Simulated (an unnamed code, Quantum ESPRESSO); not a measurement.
# Band offsets of the GaP/AlP(110) superlattice, 5 + 5 layers, a = 5.51 Å, part 6 of 8

How do the band edges meet in the GaP/AlP(110) superlattice, 5 + 5 layers, a = 5.51 Å?

Quantum ESPRESSO 7.5; plane-wave DFT, PBE, GBRV ultrasoft pseudopotentials; geometry and cross-check by the unnamed code with PAW datasets.

So far. Step 6 (Macroscopic average of bulk GaP): In a crystal the running mean should be flat; that of average.x keeps a ripple of 0.24 eV. The line-up therefore uses an exact Fourier window on the same potential. Step 10 (Macroscopic average of bulk AlP): In a crystal the running mean should be flat; that of average.x keeps a ripple of 0.23 eV. The line-up therefore uses an exact Fourier window on the same potential.

**11. SCF with pw.x of the superlattice**

The superlattice gives the step of the mean potential between the two crystals; (110) layers are neutral, so no field builds up.

System of this step: GaP/AlP(110) superlattice, 5 + 5 layers, a = 5.51 Å. The cell holds 20 atoms: 5 Ga, 10 P and 5 Al. Its edges and angles: a = 5.510 Å, b = 3.896 Å, c = 19.481 Å, α = 90.0°, β = 90.0°, γ = 90.0°. Regions: GaP, 10 atoms (5 Ga and 5 P); AlP, 10 atoms (5 Al and 5 P). The structure's axis is c.

Contents of ab.in:

```
&control
  prefix = 'ab'
  outdir = './out'
  pseudo_dir = './pseudo'
  calculation = 'scf'
  tprnfor = .true.
/
&system
  ibrav = 0
  nat = 20
  ntyp = 3
  ecutwfc = 40
  ecutrho = 200
  occupations = 'smearing'
  smearing = 'fd'
  degauss = 0.002
/
&electrons
  conv_thr = 1e-07
  mixing_beta = 0.5
  electron_maxstep = 120
/
ATOMIC_SPECIES
  Ga  69.7230  ga_pbe_v1.4.uspp.F.UPF
  P   30.9738  p_pbe_v1.5.uspp.F.UPF
  Al  26.9815  al_pbe_v1.uspp.F.UPF
CELL_PARAMETERS angstrom
  5.51000000000000 0.00000000000000 0.00000000000000
  0.00000000000000 3.89615836430000 0.00000000000000
  0.00000000000000 0.00000000000000 19.48079182170000
ATOMIC_POSITIONS crystal
  Ga  0.000234639212 0.000000000000 0.000149866511
  P   0.250693859410 0.500000000000 -0.000092906467
  Ga  0.500276882104 0.500000000000 0.100023823039
  P   0.750254314342 0.000000000000 0.100067582220
  Ga  0.000472360929 0.000000000000 0.200000000000
  P   0.250451083641 0.500000000000 0.200000000000
  Ga  0.500276882104 0.500000000000 0.299976176961
  P   0.750254314342 0.000000000000 0.299932417780
  Ga  0.000234639212 0.000000000000 0.399850133489
  P   0.250693859410 0.500000000000 0.400092906467
  Al  0.500032913467 0.500000000000 0.500016458426
  P   0.749305561925 -0.000000000000 0.500072812836
  Al  -0.000392650722 0.000000000000 0.599966567992
  P   0.249618827674 0.500000000000 0.599969943715
  Al  0.499520660455 0.500000000000 0.700000000000
  P   0.749507200152 0.000000000000 0.700000000000
  Al  -0.000392650722 0.000000000000 0.800033432008
  P   0.249618827674 0.500000000000 0.800030056285
  Al  0.500032913467 0.500000000000 0.899983541574
  P   0.749305561925 -0.000000000000 0.899927187164
K_POINTS automatic
  6 8 1 0 0 0
```

Launch:

```sh
$ OMP_NUM_THREADS=1 mpirun -n 8 pw.x -nk 2 -in ab.in > ab.out
```

The log of the run:

```text
[banner, memory and clock lines left out]
Program PWSCF v.7.5 starts

          URL

     Message from routine setup:
     using ibrav=0 with symmetry is DISCOURAGED, use correct ibrav instead

     bravais-lattice index     =            0
     lattice parameter (alat)  =      10.4124  a.u.
     unit-cell volume          =    2822.2235 (a.u.)^3
     number of atoms/cell      =           20
     number of atomic types    =            3
     number of electrons       =       160.00
     number of Kohn-Sham states=           96
     kinetic-energy cutoff     =      40.0000  Ry
     charge density cutoff     =     200.0000  Ry
     scf convergence threshold =      1.0E-07
     mixing beta               =       0.5000
     number of iterations used =            8  plain     mixing
     Exchange-correlation= SLA  PW   PBE  PBE
                           (   1   4   3   4   0   0   0)

     celldm(1)=  10.412391  celldm(2)=   0.000000  celldm(3)=   0.000000
     celldm(4)=   0.000000  celldm(5)=   0.000000  celldm(6)=   0.000000

     crystal axes: (cart. coord. in units of alat)
               a(1) = (   1.000000   0.000000   0.000000 )
               a(2) = (   0.000000   0.707107   0.000000 )
               a(3) = (   0.000000   0.000000   3.535534 )

     reciprocal axes: (cart. coord. in units 2 pi/alat)
               b(1) = (  1.000000  0.000000  0.000000 )
               b(2) = (  0.000000  1.414214  0.000000 )
               b(3) = (  0.000000  0.000000  0.282843 )

     PseudoPot. # 1 for Ga read from file:
     ./pseudo/ga_pbe_v1.4.uspp.F.UPF
     Pseudo is Ultrasoft + core correction, Zval = 19.0
     Generated by new atomic code, or converted to UPF format
     Using radial grid of  871 points,  6 beta functions with:
                l(1) =   0
                l(2) =   0
                l(3) =   1
                l(4) =   1
                l(5) =   2
                l(6) =   2
     Q(r) pseudized with  8 coefficients,  rinner =    1.250   1.250   1.250
                                                       1.250   1.250

     PseudoPot. # 2 for P  read from file:
     ./pseudo/p_pbe_v1.5.uspp.F.UPF
     Pseudo is Ultrasoft + core correction, Zval =  5.0
     Generated by new atomic code, or converted to UPF format
     Using radial grid of  903 points,  6 beta functions with:
                l(1) =   0
                l(2) =   0
                l(3) =   1
                l(4) =   1
                l(5) =   2
                l(6) =   2
     Q(r) pseudized with  8 coefficients,  rinner =    1.300   1.300   1.300
                                                       1.300   1.300

     PseudoPot. # 3 for Al read from file:
     ./pseudo/al_pbe_v1.uspp.F.UPF
     Pseudo is Ultrasoft + core correction, Zval =  3.0
     Generated by new atomic code, or converted to UPF format
     Using radial grid of  893 points,  3 beta functions with:
                l(1) =   0
                l(2) =   1
                l(3) =   2
     Q(r) pseudized with  8 coefficients,  rinner =    0.900   0.900   0.900
                                                       0.900   0.900

     atomic species   valence    mass     pseudopotential
     Ga               19.00    69.72300     Ga( 1.00)
     P                 5.00    30.97380     P ( 1.00)
     Al                3.00    26.98150     Al( 1.00)

      2 Sym. Ops. (no inversion) found

   Cartesian axes

     site n.     atom                  positions (alat units)
         1        Ga     tau(   1) = (   0.0002346   0.0000000   0.0005299  )
         2        P      tau(   2) = (   0.2506939   0.3535534  -0.0003285  )
         3        Ga     tau(   3) = (   0.5002769   0.3535534   0.3536376  )
         4        P      tau(   4) = (   0.7502543   0.0000000   0.3537923  )
         5        Ga     tau(   5) = (   0.0004724   0.0000000   0.7071068  )
         6        P      tau(   6) = (   0.2504511   0.3535534   0.7071068  )
         7        Ga     tau(   7) = (   0.5002769   0.3535534   1.0605759  )
         8        P      tau(   8) = (   0.7502543   0.0000000   1.0604212  )
         9        Ga     tau(   9) = (   0.0002346   0.0000000   1.4136837  )
        10        P      tau(  10) = (   0.2506939   0.3535534   1.4145420  )
        11        Al     tau(  11) = (   0.5000329   0.3535534   1.7678251  )
        12        P      tau(  12) = (   0.7493056   0.0000000   1.7680244  )
        13        Al     tau(  13) = (  -0.0003927   0.0000000   2.1212021  )
        14        P      tau(  14) = (   0.2496188   0.3535534   2.1212141  )
        15        Al     tau(  15) = (   0.4995207   0.3535534   2.4748737  )
        16        P      tau(  16) = (   0.7495072   0.0000000   2.4748737  )
        17        Al     tau(  17) = (  -0.0003927   0.0000000   2.8285453  )
        18        P      tau(  18) = (   0.2496188   0.3535534   2.8285334  )
        19        Al     tau(  19) = (   0.5000329   0.3535534   3.1819223  )
        20        P      tau(  20) = (   0.7493056   0.0000000   3.1817231  )

     number of k points=    20  Fermi-Dirac smearing, width (Ry)=  0.0020
                       cart. coord. in units 2pi/alat
        k(    1) = (   0.0000000   0.0000000   0.0000000), wk =   0.0416667
        k(    2) = (   0.0000000   0.1767767   0.0000000), wk =   0.0833333
        k(    3) = (   0.0000000   0.3535534   0.0000000), wk =   0.0833333
        k(    4) = (   0.0000000   0.5303301   0.0000000), wk =   0.0833333
        k(    5) = (   0.0000000  -0.7071068   0.0000000), wk =   0.0416667
        k(    6) = (   0.1666667   0.0000000   0.0000000), wk =   0.0833333
        k(    7) = (   0.1666667   0.1767767   0.0000000), wk =   0.1666667
        k(    8) = (   0.1666667   0.3535534   0.0000000), wk =   0.1666667
        k(    9) = (   0.1666667   0.5303301   0.0000000), wk =   0.1666667
        k(   10) = (   0.1666667  -0.7071068   0.0000000), wk =   0.0833333
        k(   11) = (   0.3333333   0.0000000   0.0000000), wk =   0.0833333
        k(   12) = (   0.3333333   0.1767767   0.0000000), wk =   0.1666667
        k(   13) = (   0.3333333   0.3535534   0.0000000), wk =   0.1666667
        k(   14) = (   0.3333333   0.5303301   0.0000000), wk =   0.1666667
        k(   15) = (   0.3333333  -0.7071068   0.0000000), wk =   0.0833333
        k(   16) = (  -0.5000000   0.0000000   0.0000000), wk =   0.0416667
        k(   17) = (  -0.5000000   0.1767767   0.0000000), wk =   0.0833333
        k(   18) = (  -0.5000000   0.3535534   0.0000000), wk =   0.0833333
        k(   19) = (  -0.5000000   0.5303301   0.0000000), wk =   0.0833333
[...]
-8.2607  -8.2567  -8.2444  -8.2400  -8.1779  -8.1773  -8.1521  -8.1513
    -8.1471  -8.1450  -8.1366  -8.1366  -8.1269  -8.1268  -8.1108  -8.1083
    -8.1007  -8.0977  -8.0909  -8.0859  -8.0813  -8.0766  -8.0723  -8.0716
    -4.0620  -4.0121  -3.8442  -3.8034  -3.7855  -3.7469  -3.3668  -3.3618
    -3.2504  -3.2378  -0.0806  -0.0320   0.0539   0.0562   0.0594   0.6598
     0.6990   0.7958   0.8432   0.8692   2.7441   2.7659   2.7671   2.7867
     3.5061   3.5266   3.5402   3.5709   3.5899   3.6030   3.6366   3.6446
     4.5239   4.5270   4.5450   4.5705   4.6038   4.6100   5.0869   5.1088
     8.4647   8.6163   8.8476   8.9440   8.9712   9.0295   9.0595   9.0839
     9.2168   9.3496  10.3166  10.3948  10.5525  10.6212  10.6738  10.7246

          k =-0.5000 0.0000 0.0000 ( 12044 PWs)   bands (ev):

   -87.7525 -87.7523 -87.7508 -87.7506 -87.7495 -87.7493 -87.7324 -87.7323
   -87.7321 -87.7321 -87.7312 -87.7311 -87.7295 -87.7292 -87.7283  -8.2480
    -8.2430  -8.2388  -8.2305  -8.2304  -8.1783  -8.1755  -8.1635  -8.1632
    -8.1544  -8.1524  -8.1504  -8.1487  -8.1474  -8.1456  -8.1083  -8.1064
    -8.0934  -8.0934  -8.0932  -8.0826  -8.0824  -8.0754  -8.0740  -8.0716
    -4.9424  -4.8899  -4.6995  -4.5699  -4.5646  -4.5608  -4.1750  -4.1182
    -4.0520  -4.0181   0.0888   0.1791   0.4333   0.5641   1.6965   1.7515
     1.7949   1.9584   2.7201   2.8670   4.4907   4.5125   4.5388   4.5546
     4.5575   4.5938   4.6031   4.6286   4.7028   4.7648   4.7697   4.7859
     4.9254   4.9474   4.9997   5.0348   5.0366   5.0628   5.1049   5.1275
     8.0714   8.2257   8.4100   8.4970   8.5227   8.7470   9.1170   9.1399
     9.1566   9.2736   9.8541   9.8665  10.5551  10.5900  10.6386  10.6999

          k =-0.5000 0.1768 0.0000 ( 12066 PWs)   bands (ev):

   -87.7525 -87.7523 -87.7508 -87.7506 -87.7495 -87.7493 -87.7324 -87.7323
   -87.7322 -87.7321 -87.7313 -87.7311 -87.7294 -87.7293 -87.7284  -8.2490
    -8.2433  -8.2400  -8.2296  -8.2292  -8.1790  -8.1772  -8.1626  -8.1624
    -8.1518  -8.1514  -8.1493  -8.1481  -8.1465  -8.1460  -8.1064  -8.1053
    -8.0958  -8.0955  -8.0914  -8.0821  -8.0818  -8.0782  -8.0754  -8.0735
    -4.8374  -4.7849  -4.5978  -4.4779  -4.4694  -4.4659  -4.0766  -4.0280
    -3.9607  -3.9305   0.1470   0.2399   0.5036   0.6462   1.6527   1.6922
     1.7221   1.9260   2.3490   2.4611   3.7482   3.7683   3.7818   3.8018
     4.1235   4.1358   4.1897   4.1926   4.4980   4.5208   4.6398   4.6815
     4.9792   5.0058   5.0215   5.0348   5.1020   5.1099   5.1135   5.1422
     8.6788   8.8249   8.9185   8.9538   8.9656   9.2621   9.6942   9.7154
     9.7351   9.9470  10.2482  10.2780  10.4720  10.5223  10.5451  10.5755

          k =-0.5000 0.3536 0.0000 ( 12010 PWs)   bands (ev):

   -87.7524 -87.7522 -87.7507 -87.7505 -87.7495 -87.7493 -87.7323 -87.7322
   -87.7320 -87.7320 -87.7312 -87.7311 -87.7294 -87.7291 -87.7283  -8.2535
    -8.2470  -8.2450  -8.2320  -8.2304  -8.1804  -8.1793  -8.1590  -8.1584
    -8.1512  -8.1498  -8.1457  -8.1451  -8.1407  -8.1399  -8.1021  -8.1017
    -8.1011  -8.1008  -8.0864  -8.0844  -8.0808  -8.0797  -8.0782  -8.0775
    -4.5516  -4.4993  -4.3213  -4.2303  -4.2200  -4.1992  -3.8104  -3.7851
    -3.7102  -3.6914   0.2366   0.3305   0.6056   0.7957   1.1347   1.2293
     1.3242   1.5523   1.5752   1.5948   3.0170   3.0231   3.0844   3.1143
     3.2539   3.2539   3.2593   3.2844   4.5496   4.5575   4.5942   4.6041
     4.6135   4.6302   4.8142   4.8516   5.1084   5.1110   5.1296   5.1331
     8.8977   9.0196   9.2809   9.3530   9.3932   9.5795   9.6031   9.6396
     9.7220   9.7549  10.5920  10.6213  10.7235  10.7386  10.9569  10.9810

          k =-0.5000 0.5303 0.0000 ( 11990 PWs)   bands (ev):

   -87.7524 -87.7522 -87.7506 -87.7504 -87.7495 -87.7493 -87.7323 -87.7322
   -87.7319 -87.7319 -87.7312 -87.7311 -87.7294 -87.7290 -87.7283  -8.2600
    -8.2536  -8.2522  -8.2394  -8.2371  -8.1796  -8.1788  -8.1555  -8.1543
    -8.1498  -8.1481  -8.1433  -8.1429  -8.1311  -8.1307  -8.1067  -8.1053
    -8.0976  -8.0967  -8.0905  -8.0810  -8.0806  -8.0797  -8.0778  -8.0760
    -4.1994  -4.1476  -3.9812  -3.9271  -3.9107  -3.8744  -3.4952  -3.4904
    -3.3929  -3.3833   0.1055   0.1560   0.2505   0.2531   0.2614   0.8125
     0.8531   0.9430   0.9825   1.0005   2.5206   2.5318   2.5747   2.5823
     3.3819   3.4000   3.4195   3.4443   3.8687   3.8762   3.9292   3.9364
     4.8317   4.8413   4.8554   4.8826   4.9633   4.9743   5.0200   5.0471
     8.3494   8.5169   9.1663   9.3626   9.4082   9.4486   9.6905   9.7153
     9.9654  10.0089  10.6140  10.6603  10.7728  10.8341  10.8512  10.9388

          k =-0.5000-0.7071 0.0000 ( 11988 PWs)   bands (ev):

   -87.7524 -87.7522 -87.7505 -87.7503 -87.7495 -87.7493 -87.7323 -87.7322
   -87.7319 -87.7318 -87.7312 -87.7311 -87.7294 -87.7290 -87.7284  -8.2631
    -8.2569  -8.2557  -8.2433  -8.2410  -8.1789  -8.1783  -8.1545  -8.1516
    -8.1507  -8.1463  -8.1424  -8.1418  -8.1273  -8.1273  -8.1089  -8.1069
    -8.0952  -8.0946  -8.0926  -8.0819  -8.0817  -8.0766  -8.0762  -8.0738
    -4.0235  -3.9729  -3.8118  -3.7727  -3.7538  -3.7140  -3.3486  -3.3435
    -3.2273  -3.2152  -0.1521  -0.1264  -0.0698  -0.0684  -0.0525   0.4824
     0.5472   0.6888   0.8422   0.9031   2.5927   2.6186   2.6196   2.6443
     3.4245   3.4329   3.4906   3.5042   3.6084   3.6381   3.6602   3.6860
     4.6167   4.6168   4.6412   4.6545   5.1064   5.1111   5.1287   5.1309
     8.0179   8.2036   9.2305   9.4360   9.4796   9.5694   9.9606  10.0092
    10.2485  10.2816  10.3572  10.3599  10.5169  10.6189  10.7576  10.7965

     the Fermi energy is     6.9873 ev

!    total energy              =   -2266.18989254 Ry
     estimated scf accuracy    <       0.00000002 Ry
     smearing contrib. (-TS)   =      -0.00000000 Ry
     internal energy E=F+TS    =   -2266.18989254 Ry

     The total energy is F=E-TS. E is the sum of the following terms:
     one-electron contribution =   -3676.34863542 Ry
     hartree contribution      =    1893.24762080 Ry
     xc contribution           =    -323.46956476 Ry
     ewald contribution        =    -159.61931316 Ry

     convergence has been achieved in  23 iterations

     Forces acting on atoms (cartesian axes, Ry/au):

     atom    1 type  1   force =    -0.00010266    0.00000000    0.00039056
     atom    2 type  2   force =     0.00024633    0.00000000   -0.00037263
     atom    3 type  1   force =    -0.00006095    0.00000000    0.00047336
     atom    4 type  2   force =    -0.00001675    0.00000000   -0.00003675
     atom    5 type  1   force =     0.00010106    0.00000000    0.00007112
     atom    6 type  2   force =     0.00001278    0.00000000   -0.00001428
     atom    7 type  1   force =    -0.00003451    0.00000000   -0.00033846
     atom    8 type  2   force =    -0.00001744    0.00000000    0.00000695
     atom    9 type  1   force =    -0.00011858    0.00000000   -0.00041561
     atom   10 type  2   force =     0.00024504    0.00000000    0.00034578
     atom   11 type  3   force =     0.00001878    0.00000000    0.00001446
     atom   12 type  2   force =    -0.00018476    0.00000000    0.00028049
     atom   13 type  3   force =     0.00000710    0.00000000    0.00000494
     atom   14 type  2   force =    -0.00000592    0.00000000   -0.00000924
     atom   15 type  3   force =     0.00003520    0.00000000   -0.00001157
     atom   16 type  2   force =     0.00004030    0.00000000   -0.00001031
     atom   17 type  3   force =     0.00000809    0.00000000   -0.00002975
     atom   18 type  2   force =    -0.00000594    0.00000000   -0.00000962
     atom   19 type  3   force =     0.00001790    0.00000000   -0.00004047
     atom   20 type  2   force =    -0.00018507    0.00000000   -0.00029897

     Total force =     0.001155     Total SCF correction =     0.001341
     SCF correction compared to forces is large: reduce conv_thr to get better values

     XML data file, charge density, pseudopotentials, collected wavefunctions

```

Read from the output:

| Item | Value |
| --- | --- |
| free energy | -30833.0842 eV |
| Fermi energy | 6.987 eV |

The run needed 23 iterations to bring the estimated error under 1e-07 Ry; the largest force on any atom, held or free, is 0.01 eV/Å.

**12. Potential by pp.x of the superlattice**

Contents of ab.pot.in:

```
&inputpp
  prefix = 'ab'
  outdir = './out'
  filplot = 'ab.pot.dat'
  plot_num = 11
/
```

Launch:

```sh
$ OMP_NUM_THREADS=1 mpirun -n 8 pp.x -in ab.pot.in > ab.pot.out
```

The log of the run:

```text
[banner, memory and clock lines left out]
Program POST-PROC v.7.5 starts

          URL

     ./out/ab.save/

     IMPORTANT: XC functional enforced from input :
     Exchange-correlation= PBE
                           (   1   4   3   4   0   0   0)
     Any further DFT definition will be discarded
     Please, verify this is what you really want

     Calling punch_plot, plot_num =  11
     Writing data to file  ab.pot.dat
     Message from routine chdens:
     namelist plot not found or invalid, exiting
```

Electrostatic potential energy in the ca plane at fractional y = 0.000, with atoms of Ga and P and Al within 0.2 Å of it. With pseudopotentials it is smooth inside the atoms' cores, unlike the true potential.

Ten even steps from '0' (-70 eV) to '9' (3 eV), each cell a mean:
```
13799899842147998997312589999863136899998521
46887568875578865688655788657886568875688765
88972016888888610278888985103898889830158988
99960004899998500069999983001799999710038999
99973016899999610279999985103899999840158999
99987668999999866789999998667999999976689999
99999999999999999999999999999999999999999999
99999999999999999999999999999999999999999999
99999999999999999999999999999999999999999999
99999999999999999999999999999999999999999999
99999999999999999999999999999999999999999999
99999999999999999999999999999999999999999999
67899999986689999999767899999987778999999877
24799999853258999997423689999974347999998643
12699999731137999996211489999862026899998510
```
Columns run along c (16.0 Å, from fractional 0.00 to 0.82 of the cell; values clipped at the 3rd and 97th percentile), rows up along a (5.5 Å). Atoms in or near the plane, at fractional coordinates: Ga at (0.00, 0.00), P at (0.10, 0.75), Ga at (0.20, 0.00), P at (0.30, 0.75), Ga at (0.40, 0.00), P at (0.50, 0.75), Al at (0.60, 0.00), P at (0.70, 0.75), Al at (0.80, 0.00).

**13. Planar and running averages of the superlattice**

Contents of ab.avg.in:

```
1
ab.pot.dat
1.0
200
3
7.3626722468
```

Launch:

```sh
$ OMP_NUM_THREADS=1 average.x < ab.avg.in > ab.avg.out
```

The log of the run:

```text
[banner, memory and clock lines left out]
Program AVERAGE v.7.5 starts

          URL

     Reading header from file  ab.pot.dat
     Reading data from file  ab.pot.dat
     Output written to file avg.dat

[...]
```

Read from the output:

| Property | Result |
| --- | --- |
| average.x's running mean in the GaP layers, on the run's own zero | 1.950 eV |
| slope of the running mean in the GaP layers | -2.58e-4 eV/Å |
| mean potential by an exact Fourier window in the GaP layers, on the run's own zero | 1.950 eV |
| average.x's running mean in the AlP layers, on the run's own zero | 2.131 eV |
| slope of the running mean in the AlP layers | 1.65e-4 eV/Å |
| mean potential by an exact Fourier window in the AlP layers, on the run's own zero | 2.131 eV |

Electrostatic potential energy of an electron; zero at the Fermi level; window 3.8962 Å. The potential energy, running mean by z:

```
z (Å)  potential energy, running mean (eV)
  0.0                                -4.86
  0.5                                -5.04
  1.0                                -5.15
  1.5                                -5.02
  2.0                                -4.91
  2.5                                -5.06
  3.0                                -5.15
  3.5                                -5.01
  4.0                                -4.92
  4.5                                -5.09
  5.0                                -5.14
  5.5                                -4.98
  6.0                                -4.93
  6.5                                -5.10
  7.0                                -5.14
  7.5                                -4.94
  8.0                                -4.87
  8.5                                -5.01
  9.0                                -5.04
  9.5                                -4.84
 10.0                                -4.79
 10.5                                -4.93
 11.0                                -4.93
 11.5                                -4.76
 12.0                                -4.80
 12.5                                -4.95
 13.0                                -4.91
 13.5                                -4.75
 14.0                                -4.81
 14.5                                -4.96
 15.0                                -4.90
 15.5                                -4.74
 16.0                                -4.83
 16.5                                -4.95
 17.0                                -4.87
 17.5                                -4.77
 18.0                                -4.94
 18.5                                -5.05
 19.0                                -4.94
```

(Continued in part 7 of 8.)

[Logs are printed without paths, hosts, clocks, repeated set-up lines and the standing remarks that a program may print on its own settings, such as how far it seeks lower states.]

[Hosts, paths, dates, database ids (printed as entryN), source tags and the programs' standing remarks are cut or masked in the printed files.]

[Maps of the electrostatic potential energy from the unnamed code leave out the sawtooth potential of an applied field or a dipole correction, so their vacuum need not be flat; planar profiles and work functions include it.]
